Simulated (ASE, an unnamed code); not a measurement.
# How settings change the result for SiC(110)/SiO2(011) interface (118 atoms), part 3 of 3

Aim: see how far forces and energy of SiC(110)/SiO2(011) interface (118 atoms) move when the settings change, and what each change costs. A setting counts as converged where the r.m.s. difference of forces stays under 1 % of the r.m.s. force.

unnamed code; Kohn-Sham DFT, PBE, PAW (set soft_2), plane waves.

The cell: 50 Si, 32 C and 36 O. The host structure and its lattice constant were typed by rule, without a check against the phase diagram.

So far. Step 6 (Functional BLYP): Forces differ from the reference by 101 meV/Å r.m.s., 7.8 % of their size. Step 7 (Other settings): Forces differ from the reference by 217 meV/Å r.m.s., 17 % of their size. Model and k-mesh changed together, so the shift can't be put down to either. The model changes along with numerical settings, so these numbers mix the two.

### Step 9. The reference in detail (continued)

Valence density in the cb plane at fractional x = 0.232, with atoms of Si and C and O within 0.2 Å of it. It is the smooth field of the valence electrons, not physical close to the nuclei.

Ten steps, logarithmic in the rise over the least value, from '0' (0.0 e/Å³) to '9' (5.9 e/Å³), each cell a mean:
```
43222234443222333210024554211000000000000000
44322344443211111000135775310000000000000000
33333334333321100000123553200000000000000000
23344332233433221111112332100000000000000000
22344322123343444322123566420000000000000000
33333333222223555421125899631000000000000000
55433445543223454321024788631000000000000000
65433456654211222100001343210000000000000000
54322345654211110000000111000000000000000000
44333344443210000000001222100000000000000000
35555553333210000111123576420000000000000000
45677654332211001222225899741000000000000000
34677643211110001111124688531000000000000000
23455432111001111000001233210000000000000000
44444433332112222110100000000000000000000000
65433456654223443223442111233210000000000000
75433457764222333357886324688631000000000000
54212345553222332357886445899741000000000000
32222233332224665434554335677521000000000000
23344332222236776321234554332100000000000000
23566532222245664210247996311000000000000000
23455432122333343100248996421000000000000000
22233322223332333210124554321000000000000000
32222222332333444210012333221000000000000000
```
Columns run along c (16.0 Å, from fractional 0.33 to 1.00 of the cell), rows up along b (14.1 Å). Atoms in or near the plane, at fractional coordinates: Si at (0.38, 0.75), C at (0.38, 0.50), Si at (0.53, 0.07), O at (0.69, 0.12), O at (0.70, 0.75), Si at (0.57, 0.28), O at (0.75, 0.27), O at (0.70, 0.51).

Mean Löwdin charges: C -0.93, O -0.75, Si +1.28 e (they miss 1.3 % of the electrons, so they add up to more than the cell's charge). Just under the Fermi level the largest share is O p (51 % of the projected weight), just over it Si p (39 % of the projected weight). The potential slopes across the vacuum by 0.17 eV/Å: the slab bears a dipole, and with periodic images along the normal there is no flat vacuum level to read.

### Step 10. Local order

Bonds and neighbours are counted at the geometry of the runs.

Normalised to the volume that the atoms fill. g(r), total and by pair (bins of 0.2 Å):

| r (Å) | total | Si-Si | Si-O | Si-C | O-O | O-C | C-C |
| --- | --- | --- | --- | --- | --- | --- | --- |
| 1.50 | 0.82 | 0.00 | 3.04 | 0.00 | 0.00 | 0.21 | 0.00 |
| 1.70 | 1.49 | 0.00 | 4.95 | 0.78 | 0.00 | 0.16 | 0.00 |
| 1.90 | 2.46 | 0.00 | 0.18 | 10.47 | 0.00 | 0.00 | 0.00 |
| 2.10 | 0.07 | 0.00 | 0.14 | 0.17 | 0.00 | 0.00 | 0.00 |
| 2.30 | 0.02 | 0.09 | 0.00 | 0.00 | 0.00 | 0.00 | 0.00 |
| 2.50 | 0.31 | 0.07 | 0.15 | 0.06 | 2.10 | 0.31 | 0.00 |
| 2.70 | 0.97 | 0.13 | 0.13 | 0.05 | 9.25 | 0.27 | 0.00 |
| 2.90 | 0.62 | 1.63 | 0.04 | 0.13 | 0.00 | 0.12 | 3.73 |
| 3.10 | 2.36 | 7.05 | 0.22 | 0.11 | 0.00 | 0.20 | 13.33 |
| 3.30 | 0.31 | 0.16 | 0.14 | 0.07 | 1.63 | 0.41 | 0.11 |
| 3.50 | 2.24 | 0.11 | 1.71 | 5.92 | 3.94 | 0.28 | 0.00 |
| 3.70 | 0.72 | 0.03 | 0.77 | 1.88 | 0.46 | 0.22 | 0.00 |
| 3.90 | 0.34 | 0.27 | 0.94 | 0.05 | 0.00 | 0.26 | 0.00 |
| 4.10 | 0.81 | 0.31 | 1.85 | 0.09 | 1.75 | 0.35 | 0.44 |
| 4.30 | 1.02 | 2.08 | 0.94 | 0.21 | 0.39 | 0.42 | 3.40 |
| 4.50 | 0.60 | 0.52 | 0.86 | 0.59 | 1.02 | 0.29 | 0.00 |
| 4.70 | 1.12 | 0.14 | 0.57 | 3.32 | 1.29 | 0.38 | 0.00 |
| 4.90 | 0.76 | 0.98 | 0.46 | 0.31 | 3.65 | 0.35 | 0.00 |
| 5.10 | 0.88 | 1.46 | 0.57 | 0.12 | 1.83 | 0.40 | 2.81 |
| 5.30 | 1.16 | 2.50 | 0.34 | 0.12 | 1.10 | 0.49 | 5.57 |
| 5.50 | 1.09 | 0.64 | 0.29 | 2.63 | 2.24 | 0.31 | 0.59 |
| 5.70 | 0.54 | 0.36 | 0.75 | 0.94 | 0.06 | 0.39 | 0.00 |
| 5.90 | 0.65 | 0.42 | 1.24 | 0.22 | 1.01 | 0.43 | 0.56 |
| 6.10 | 0.81 | 1.19 | 0.68 | 0.15 | 1.17 | 0.66 | 2.34 |
| 6.30 | 1.03 | 0.22 | 0.80 | 3.02 | 0.11 | 0.50 | 0.00 |
| 6.50 | 0.58 | 0.35 | 0.98 | 0.48 | 0.53 | 0.61 | 0.00 |
| 6.70 | 0.94 | 1.52 | 0.87 | 0.19 | 0.98 | 0.51 | 3.04 |
| 6.90 | 0.74 | 0.84 | 0.48 | 1.05 | 0.90 | 0.47 | 0.82 |

Bonds by pair of elements; cutoffs follow the first minimum of g(r), held within bounds set by covalent radii, and pairs that aren't listed don't count as bonded:

| pair A-B | cutoff (Å) | bonds | mean length (Å) | spread (Å) | shortest (Å) | B about A | A about B |
| --- | --- | --- | --- | --- | --- | --- | --- |
| Si-Si | 2.51 | 1 | 2.30 | 0 | 2.30 | 0.04 | 0.04 |
| Si-O | 1.98 | 68 | 1.62 | 0.048 | 1.55 | 1.36 | 1.89 |
| Si-C | 2.28 | 113 | 1.86 | 0.048 | 1.77 | 2.26 | 3.53 |
| O-C | 1.73 | 2 | 1.62 | 0.098 | 1.52 | 0.056 | 0.062 |

How many atoms have how many bonded neighbours:

| element | mean | 1 | 2 | 3 | 4 |
| --- | --- | --- | --- | --- | --- |
| C | 3.59 | 0 | 0 | 13 | 19 |
| O | 1.94 | 3 | 32 | 1 | 0 |
| Si | 3.66 | 0 | 0 | 17 | 33 |

Counting bonds as in the table, 59 % of C atoms have 4, 89 % of O atoms have 2 and 66 % of Si atoms have 4 bonded neighbours.

A closer look about O77, which has 1 bonded neighbour where the commonest count for O is 2: 11 atoms, nearest first, numbered in the order of the input, with positions taken from that point.

| atom | x | y | z | distance (Å) | bonds | Löwdin charge (e) | Fx | Fy | Fz (eV/Å) |
| --- | --- | --- | --- | --- | --- | --- | --- | --- | --- |
| O77 | 0.00 | 0.00 | 0.00 | 0.00 | 1 | -0.78 | 0.43 | -0.22 | 0.02 |
| Si92 | -0.50 | -0.82 | -1.27 | 1.59 | 4 | 1.73 | 0.80 | 2.67 | 1.99 |
| O100 | -2.02 | -1.25 | -1.08 | 2.61 | 2 | -0.78 | -2.42 | -0.63 | -0.68 |
| O81 | -0.37 | 0.14 | -2.60 | 2.63 | 2 | -0.79 | -0.08 | 0.42 | -1.76 |
| O96 | 0.41 | -2.13 | -1.55 | 2.67 | 2 | -0.75 | 0.16 | -1.08 | -0.74 |
| O80 | 3.03 | 0.10 | -1.46 | 3.36 | 2 | -0.74 | -0.43 | 0.41 | 0.45 |
| Si93 | 1.49 | -3.03 | -0.84 | 3.48 | 3 | 1.62 | 1.17 | -0.57 | -1.48 |
| O82 | -0.36 | 3.38 | -1.08 | 3.57 | 2 | -0.77 | -2.78 | -0.80 | -0.70 |
| O79 | -2.66 | 2.09 | -1.19 | 3.58 | 2 | -0.74 | -0.06 | -0.06 | 0.52 |
| O78 | 2.07 | 2.54 | -1.53 | 3.61 | 2 | -0.77 | 0.76 | -1.82 | -0.82 |
| Si75 | 3.15 | 1.59 | -0.85 | 3.63 | 3 | 1.63 | -0.55 | -0.31 | -1.36 |

The column of bonds counts only the pairs Si-Si within 2.51 Å, Si-O within 1.98 Å, Si-C within 2.28 Å, O-C within 1.73 Å; other neighbours, such as metal atoms beside each other in a compound, aren't counted, and periodic images can show an atom twice.

### Step 11. What came out

| Quantity | Value |
| --- | --- |
| free energy per atom | -510.5422 eV/atom |
| r.m.s. force component | 1.287 eV/Å |
| wall time of the 6 DFT runs | 5.7 min |

In words: No finished run tests a higher cutoff or a denser k-mesh on its own, so convergence there is open, and in a cell without a clear gap sampling can be the largest error. Of the numerical variants, cutoff 200 eV (21 %) lies over 1 %. Among the changes of functional, dispersion, potentials or spin set against this reference that can be judged, functional BLYP moves the forces most, by 101 meV/Å r.m.s. (7.8 %). Left aside here: basis.xc_grid = 4, hamiltonian.xc = "r2scan" and kpoints.mp_grid.grid = [1, 1, 1] (217 meV/Å).

Counting bands leaves a spacing of only 0.037 eV (on the run's k-points), which the smearing bridges: 2 levels are partly filled by over 2 %, so a gap, if any, is small at this level. Counting bonds as in the table, 59 % of C atoms have 4, 89 % of O atoms have 2 and 66 % of Si atoms have 4 bonded neighbours.

What to keep in mind: The geometry was built by rule, was displaced at random and isn't relaxed at this level: its force components are 1.3 eV/Å r.m.s. The slab bears a dipole and has periodic images along its normal, so a spurious field crosses the vacuum.

Wall times in the study that this comes from, which may hold more runs than are used here (Si25C16O18, 118 atoms), on shared hosts:

| program | run | level | k-mesh | cutoff | hardware | wall time |
| --- | --- | --- | --- | --- | --- | --- |
| ASE | building the cell | – | – | – | 1 thread of Intel Xeon at 2.80GHz (Skylake/Cascade Lake) | 1.4 s |
| unnamed code | SCF and DOS | PBE | 2×1×1 | 420 eV | 8 threads of Arm Neoverse V2 | 60 s |
| unnamed code | SCF and DOS | revPBE | 2×1×1 | 420 eV | 8 threads of Arm Neoverse V2 | 58 s |
| unnamed code | SCF and DOS | PBE+D3(BJ) | 2×1×1 | 420 eV | 8 threads of Arm Neoverse V2 | 57 s |
| unnamed code | SCF and DOS (altered settings) | PBE | 2×1×1 | 200 eV | 8 threads of Arm Neoverse V2 | 33 s |
| unnamed code | SCF and DOS | BLYP | 2×1×1 | 420 eV | 8 threads of Arm Neoverse V2 | 58 s |
| unnamed code | SCF and DOS (altered settings) | r2SCAN | 1×1×1 | 500 eV | 8 threads of Arm Neoverse V2 | 76 s |

[Logs are printed without paths, hosts, clocks, repeated set-up lines and the standing remarks that a program may print on its own settings, such as how far it seeks lower states.]

[Hosts, paths, dates, database ids (printed as entryN), source tags and the programs' standing remarks are cut or masked in the printed files.]
